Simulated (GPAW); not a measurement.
# A GW chain in GPAW: CsBr (honeycomb monolayer)

Aim: the G0W0 gap of CsBr (honeycomb monolayer) on LDA, step by step.

Calculated with GPAW 26.7.0; LDA and many-body steps on it, plane waves.

### 1. Set-up

The cell holds 2 atoms: 1 Cs and 1 Br. Cell: a = 5.614 Å, b = 5.614 Å, c = 11.400 Å, α = 90.0°, β = 90.0°, γ = 120.0°. Vacuum lies along c.

Coordinates:

```
Cs Br
1.0
     5.61378    0.00000    0.00000
    -2.80689    4.86168    0.00000
     0.00000    0.00000   11.40000
Cs Br
1 1
Cartesian
  0.0000 3.2411 5.5000
  2.8069 1.6206 5.9000
```

The start is a generated structure, not a measured one. Spin-orbit coupling is left out unless a step names it.

### 2. Relaxation

This step: GPAW 26.7.0; DFT, LDA, plane waves, PAW.

A relaxation at this level of theory: leftover forces would pass straight into the levels.

run.py reads:

```python
import json
import numpy as np
from gpaw.mpi import world
from ase import Atoms
from ase.constraints import FixSymmetry
from ase.filters import FrechetCellFilter
from ase.optimize import BFGS
from gpaw import GPAW, PW, FermiDirac

atoms = Atoms(['Cs', 'Br'],
    cell=[[5.6137814477, 0.0000000000, 0.0000000000],
      [-2.8068907238, 4.8616773450, 0.0000000000],
      [0.0000000000, 0.0000000000, 11.4000000000]],
    scaled_positions=[[0.3333333333, 0.6666666667, 0.4824561404],
      [0.6666666667, 0.3333333333, 0.5175438596]],
    pbc=(True, True, False))
atoms.set_constraint(FixSymmetry(atoms))
atoms.calc = GPAW(mode=PW(550),
    xc='LDA',
    kpts={'size': (6, 6, 1), 'gamma': True},
    occupations=FermiDirac(0.02),
    convergence={'density': 1e-5},
    txt='relax.txt')
steps = []
opt = BFGS(FrechetCellFilter(atoms, mask=[1, 1, 0, 0, 0, 1]), logfile='bfgs.log')
opt.attach(lambda: steps.append([atoms.get_potential_energy(), atoms.cell[:], atoms.positions.copy(), atoms.get_forces()]))
converged = opt.run(fmax=0.03, steps=50)
res = {'converged': bool(converged), 'steps': steps, 'cell': atoms.cell[:], 'frac': atoms.get_scaled_positions()}

if world.rank == 0:
    with open('result.json', 'w') as f:
        json.dump(res, f, default=lambda x: x.tolist())
```

The run is started by

```sh
$ mpirun -n 4 gpaw python run.py
```

Numbers of over 12 decimals in the logs are rounded to 6 here.

The program printed:

```text
Step     Time          Energy          fmax
BFGS:    0        -6.064847        0.344965
BFGS:    1        -6.068071        0.302517
BFGS:    2        -6.079795        0.063092
[...]
BFGS:    9        -6.091916        0.066849
BFGS:   10        -6.092592        0.004526
```

Run time: 42 s. Hardware: 4 MPI ranks of Arm Neoverse V1, shared host; peak memory 1.2 GiB.

Step by step:

```csv
step,energy less that of the first step (eV),largest force (eV/Å)
1,0.0000,0.0153
2,-0.0032,0.0219
3,-0.0149,0.0631
4,-0.0152,0.0658
5,-0.0155,0.0679
6,-0.0163,0.0687
7,-0.0179,0.0648
8,-0.0206,0.0505
9,-0.0240,0.0276
10,-0.0271,0.0075
11,-0.0277,0.0014
```

The atoms that moved most (Å):

```csv
atom,dx,dy,dz,length
Cs1,0.000,0.000,0.196,0.196
Br2,0.000,0.000,-0.196,0.196
```

The relaxed structure:

```cif
data_structure
_symmetry_space_group_name_H-M 'P 1'
_symmetry_Int_Tables_number 1
_cell_length_a 5.7781
_cell_length_b 5.7781
_cell_length_c 11.4000
_cell_angle_alpha 90.000
_cell_angle_beta 90.000
_cell_angle_gamma 120.000
_cell_volume 329.62
loop_
_atom_site_label
_atom_site_type_symbol
_atom_site_fract_x
_atom_site_fract_y
_atom_site_fract_z
_atom_site_occupancy
Cs1 Cs 0.33333 0.66667 0.49961 1
Br2 Br 0.66667 0.33333 0.50038 1
```

### 3. Ground state

The ground-state density comes first.

run.py reads:

```python
import json
import numpy as np
from gpaw.mpi import world
from ase import Atoms
from gpaw import GPAW, PW, FermiDirac

atoms = Atoms(['Cs', 'Br'],
    cell=[[5.7781264538, 0.0000000000, 0.0000000000],
      [-2.8890632269, 5.0040042953, 0.0000000000],
      [0.0000000000, 0.0000000000, 11.4000000000]],
    scaled_positions=[[0.3333333333, 0.6666666667, 0.4996119044],
      [0.6666666667, 0.3333333333, 0.5003802622]],
    pbc=(True, True, False))
calc = GPAW(mode=PW(450),
    xc='LDA',
    kpts={'size': (6, 6, 1), 'gamma': True},
    occupations=FermiDirac(0.001),
    nbands=-7,
    convergence={'density': 1e-6, 'bands': -3},
    maxiter=100,
    txt='gs.txt')
atoms.calc = calc
res = {'energy': atoms.get_potential_energy()}
kpts = calc.get_ibz_k_points()
res['kpts'] = kpts
res['eigenvalues'] = [calc.get_eigenvalues(kpt=k) for k in range(len(kpts))]
res['n_electrons'] = calc.get_number_of_electrons()
calc.write('gs.gpw')

if world.rank == 0:
    with open('result.json', 'w') as f:
        json.dump(res, f, default=lambda x: x.tolist())
```

The run is started by

```sh
$ mpirun -n 4 gpaw python run.py
```

The program printed:

```text
__  _  _
 | _ |_)|_||  |
 |__||  | ||/\| - 26.7.0

Input parameters:
  mode=PW(ecut=450.000000),
  convergence={'density': 1e-06, 'bands': -3},
  kpts=MonkhorstPack(size=(6, 6, 1), gamma=True),
  maxiter=100,
  nbands=-7,
  occupations=Occupations(name='fermi-dirac', width=0.001, fixmagmom=False),
  xc=XC(name='LDA')
  [... matrices ...]
Diagonalizing LCAO Hamiltonian
Converting LCAO to pw mode

        Cs    Br

Atoms  # Å, Bohr magnetons
|   | symbol |         x |        y |        z |    initial magnetic moments |
| 0 |     Cs | -0.000000 | 3.336003 | 5.695576 | ( 0.0000,  0.0000,  0.0000) |
| 1 |     Br |  2.889063 | 1.668001 | 5.704335 | ( 0.0000,  0.0000,  0.0000) |

Unit cell  # Å
| periodic |         x |        y |         z |   lengths |     angles |
|      yes |  5.778126 | 0.000000 |  0.000000 |  5.778126 |  90.000000 |
|      yes | -2.889063 | 5.004004 |  0.000000 |  5.778126 |  90.000000 |
|       no |  0.000000 | 0.000000 | 11.400000 | 11.400000 | 120.000000 |

Number of symmetries: 6
Symmetry operations  # r_c * U_cc + t_c -> r_c
|   | kind |            matrix            |
| 0 |  σ   |  1, 1, 0,  0,-1, 0,  0, 0, 1 |
| 1 |  E   |  1, 0, 0,  0, 1, 0,  0, 0, 1 |
| 2 |  C3  |  0, 1, 0, -1,-1, 0,  0, 0, 1 |
| 3 |  σ   |  0,-1, 0, -1, 0, 0,  0, 0, 1 |
| 4 |  σ   | -1, 0, 0,  1, 1, 0,  0, 0, 1 |
| 5 |  C3  | -1,-1, 0,  1, 0, 0,  0, 0, 1 |

BZ-sampling:
  Number of BZ points: 36
  Number of IBZ points: 7

  Monkhorst-Pack size: [6, 6, 1]
  Monkhorst-Pack shift: [0.083333, 0.083333, 0.0]

K-points  # in reciprocal-cell coordinates
|   |                                coordinates |     weight |
| 0 | (  0.00000000,   0.00000000,   0.00000000) | 0.02777778 |
| 1 | (  0.16666667,   0.00000000,   0.00000000) | 0.16666667 |
| 2 | (  0.33333333,  -0.16666667,   0.00000000) | 0.16666667 |
| 3 | (  0.33333333,   0.00000000,   0.00000000) | 0.16666667 |
| 4 | (  0.33333333,   0.33333333,   0.00000000) | 0.05555556 |
| 5 | (  0.50000000,   0.33333333,   0.00000000) | 0.33333333 |
| 6 | (  0.50000000,   0.50000000,   0.00000000) | 0.08333333 |

Plane wave coefficients: 7182
Cutoff: 450.000000 eV

Spin-components: 1 (collinear spins)
Bands:           15
Projectors:      10
Spin-degeneracy: 2
Datatype:        complex128

  Storage: CPU
  Wave functions: 11_919_600 bytes (2_979_900 per core)
  Projectors: 16_687_440 bytes (4_171_860 per core)
  [... matrices ...]
Parallelization:
  kpt:    4
  domain: 1
  band:   1

Density:
  Valence electrons: 16.0
  Components: 1
  Grid points: [30 30 56]
  Charge: 0.0  # |e|

Potential:
  Grid points: [30 30 56]

species:
  Cs:
    name:    Caesium
    Z:       55.0
    valence: 9
    core:    46
    charge:  0.0  # [|e|]
    compensation charges:
      type: gauss
      rc: 0.33  # [Å]
      lmax: 2
    cutoffs:
      filter: 2.06  # [Å]
      core: 2.51  # [Å]
    projectors
    | kind |    occ | energy [eV] | rcut [Å] |
    |   5s |  2.000 |     -26.872 |    1.164 |
    |   6s |  1.000 |      -2.224 |    1.164 |
    |   5p |  6.000 |     -13.611 |    1.058 |
    |    p |        |      13.601 |    1.058 |
    |    d |        |       0.000 |    1.058 |

    Using partial waves for Cs as LCAO basis

  Br:
    name:    Bromine
    Z:       35.0
    valence: 7
    core:    28
    charge:  0.0  # [|e|]
    compensation charges:
      type: gauss
      rc: 0.35  # [Å]
      lmax: 2
    cutoffs:
      filter: 1.98  # [Å]
      core: 2.38  # [Å]
    projectors
    | kind |    occ | energy [eV] | rcut [Å] |
    |   4s |  2.000 |     -20.306 |    1.111 |
    |   4p |  5.000 |      -8.003 |    1.111 |
    |    s |        |       6.906 |    1.111 |
    |    p |        |      19.208 |    1.111 |
    |    d |        |       0.000 |    1.111 |

    Using partial waves for Br as LCAO basis

Reference energy: -282446.809654  # eV

eigensolver:
  PPCG
  Converge bands: -3
  niter=2

density mixing:
  MSR1-Mixer
  Pratt-step length: 0.05
  Maximum mixing coefficient: 0.75
  Old densities: 10
  SVD Regularization: 0.005
  Good broyden scale: 1.0
  Trust region scale: 1.0
  Backstep threshold: 4.0
  History deletion threshold: 6.0
  Fourier metric: weight=20.0, sigma=0.015

occupation numbers:
  Fermi-Dirac:
    width: 0.0010  # eV

poisson solver:
  ecut: 3600.000000  # eV

xc functional:
  name: None

Initialization done in: 0.777 s

convergence criteria:
- Maximum integral of absolute [dens]ity change: 1e-06 electrons / valence electron
- Maximum [total energy] change in last 3 cyles: 0.0005 eV / valence electron
- Maximum integral of absolute [eigenst]ate change: 4e-08 eV^2 / valence electron
maximum number of iterations: 100

SCF iterations
|iter     |     time |      energy | eigst |  dens |
|iter:   1|  |   -6.547251 | +1.49 |       |
|iter:   2|  |   -6.464320 | +0.30 | -1.14 |
|iter:   3|  |   -6.092942 | -0.63 | -1.18 |
|iter:   4|  |   -6.088868 | -1.11 | -1.62 |
|iter:   5|  |   -6.089552c| -1.66 | -2.08 |
|iter:   6|  |   -6.089648c| -2.93 | -2.78 |
|iter:   7|  |   -6.089657c| -2.20 | -3.32 |
|iter:   8|  |   -6.089657c| -2.55 | -4.22 |
|iter:   9|  |   -6.089657c| -3.29 | -4.95 |
|iter:  10|  |   -6.089657c| -1.60 | -5.52 |
|iter:  11|  |   -6.089657c| -2.18 | -6.05c|
|iter:  12|  |   -6.089657c| -2.64 | -6.66c|
|iter:  13|  |   -6.089657c| -3.35 | -7.44c|
|iter:  14|  |   -6.089657c| -3.99 | -7.86c|
|iter:  15|  |   -6.089657c| -4.49 | -8.48c|
|iter:  16|  |   -6.089657c| -5.08 | -8.78c|
|iter:  17|  |   -6.089657c| -5.77 | -9.12c|
|iter:  18|  |   -6.089657c| -6.37 | -9.31c|
|iter:  19|  |   -6.089657c| -6.97 | -9.54c|
|iter:  20|  |   -6.089657c| -7.46c| -9.77c|

Converged in 20 steps
SCF loop duration: 7.603 s (0.380 s/step)
Energy contributions relative to reference atoms: (reference = -282446.809654)
  [... matrices ...]
Energy contributions:
  Kinetic:           8.013162
  Coulomb:          -7.318180
  Zero:             -0.078907
  External:          0.000000
  Xc:               -6.705732
  Entropy:          -0.000000
  Spinorbit:         0.000000
  ----------------------------
  Free energy:      -6.089657
  Extrapolated:     -6.089657

dipole moment: (-2.255742, 1.302343, -0.004991)  # |e|*Ang

Fermi level: -2.201
Eigenvalues  # (at kpt = [0.000, 0.000, 0.000])
| band index |      eig [eV] | occ [0-2] |
|          0 |       -23.719 |     2.000 |
|          1 |       -15.962 |     2.000 |
|          2 |       -10.616 |     2.000 |
|          3 |       -10.539 |     2.000 |
|          4 |       -10.539 |     2.000 |
|          5 |        -4.243 |     2.000 |
|          6 |        -4.243 |     2.000 |
|          7 |        -4.018 |     2.000 |
|          8 |         0.247 |     0.000 |
|          9 |         1.924 |     0.000 |
|         10 |         1.958 |     0.000 |
|         11 |         3.086 |     0.000 |
|         12 |         3.215 |     0.000 |
|         13 |         3.219 |     0.000 |
|         14 |         4.381 |     0.000 |

Gap: 4.104 eV
Transition (v -> c):
  (s=0, k=4, n=7, [0.33, 0.33, 0.00]) -> (s=0, k=0, n=8, [0.00, 0.00, 0.00])
Direct/indirect transitions are different
Direct gap: 4.265 eV
Transition at: (s=0, k=0, n=7, [0.00, 0.00, 0.00])
vacuum-level: 1.836  # V
# Writing to gs.gpw (mode='')
  [... matrices ...]
```

It took 10 s on 4 MPI ranks; peak memory 0.84 GiB; 40 s of CPU time.

This step gave:

| Property | Result |
| --- | --- |
| total energy | -6.090 eV |
| gap | 4.104 eV |
| k of the valence top | 0.3333, 0.3333, 0 |
| k of the conduction bottom | 0, 0, 0 |
| least direct gap | 4.265 eV |

The gap is indirect, with the least direct gap 0.16 eV higher.

### 4. Empty states on the mesh, 6×6×1 mesh, 357 bands

The sums over transitions need many empty states on a uniform mesh; this step solves for them.

run.py reads:

```python
import json
import numpy as np
from gpaw.mpi import world
from gpaw import GPAW

calc = GPAW('gs.gpw').fixed_density(kpts={'size': (6, 6, 1), 'gamma': True},
    nbands=416,
    convergence={'bands': 357},
    txt='nscf.txt')
calc.write('full.gpw', mode='all')
res = {}
kpts = calc.get_ibz_k_points()
res['kpts'] = kpts
res['eigenvalues'] = [calc.get_eigenvalues(kpt=k) for k in range(len(kpts))]
res['n_electrons'] = calc.get_number_of_electrons()

if world.rank == 0:
    with open('result.json', 'w') as f:
        json.dump(res, f, default=lambda x: x.tolist())
```

The run is started by

```sh
$ mpirun -n 4 gpaw python run.py
```

The program printed:

```text
Diagonalizing LCAO Hamiltonian
Converting LCAO to pw mode
convergence criteria:
- Maximum integral of absolute [eigenst]ate change: 4e-08 eV^2 / valence electron
maximum number of iterations: 100

SCF iterations
|iter     |     time |      energy | eigst |  dens |
|iter:   1|  |             | +4.79 |       |
|iter:   2|  |             | +3.60 |       |
|iter:   3|  |             | +2.49 |       |
[...]
|iter:  16|  |             | -6.83 |       |
|iter:  17|  |             | -7.17 |       |
|iter:  18|  |             | -7.42c|       |
SCF steps: 18
  __  _  _
 | _ |_)|_||  |
 |__||  | ||/\| - 26.7.0

Input parameters:
  mode=PW(ecut=450.000000),
  convergence={'bands': 357},
  gpts=array([30, 30, 56]),
  kpts=MonkhorstPack(size=(6, 6, 1), gamma=True),
  maxiter=100,
  nbands=416,
  occupations=Occupations(name='fermi-dirac', width=0.001, fixmagmom=False),
  parallel={},
  xc=XC(name='LDA')
# Writing to full.gpw (mode='all')
  [... matrices ...]

timing:  # [seconds]
  Total: 0.145  # ━━━━━━━━━━━━━━━━━━━━━━━━━━━━━━━━━━━━━━━━━━━━━━━━━━━━━━━━━━━
```

Wall time 5.2 min (4 MPI ranks); peak memory 1.8 GiB; 21 min of CPU time.

This step gave:

| Property | Result |
| --- | --- |
| gap | 4.104 eV |
| k of the valence top | 0.3333, 0.3333, 0 |
| k of the conduction bottom | 0, 0, 0 |
| least direct gap | 4.265 eV |
| k points computed | 7 |
| lowest point of the top converged band, above the valence top | 62.0365 eV |

On this mesh the gap is 4.104 eV.

(Continued in part 2 of 2.)

[Paths, hosts, dates, memory and timing lines, banners, echoed tables and standing remarks are left out of the program output.]

[Logs are printed without paths, hosts, clocks, repeated set-up lines and the standing remarks that a program may print on its own settings, such as how far it seeks lower states.]

[Runs of the session that timed out or met a known fault of the program may be left out.]

[Hosts, paths, dates, database ids (printed as entryN), source tags and the programs' standing remarks are cut or masked in the printed files.]
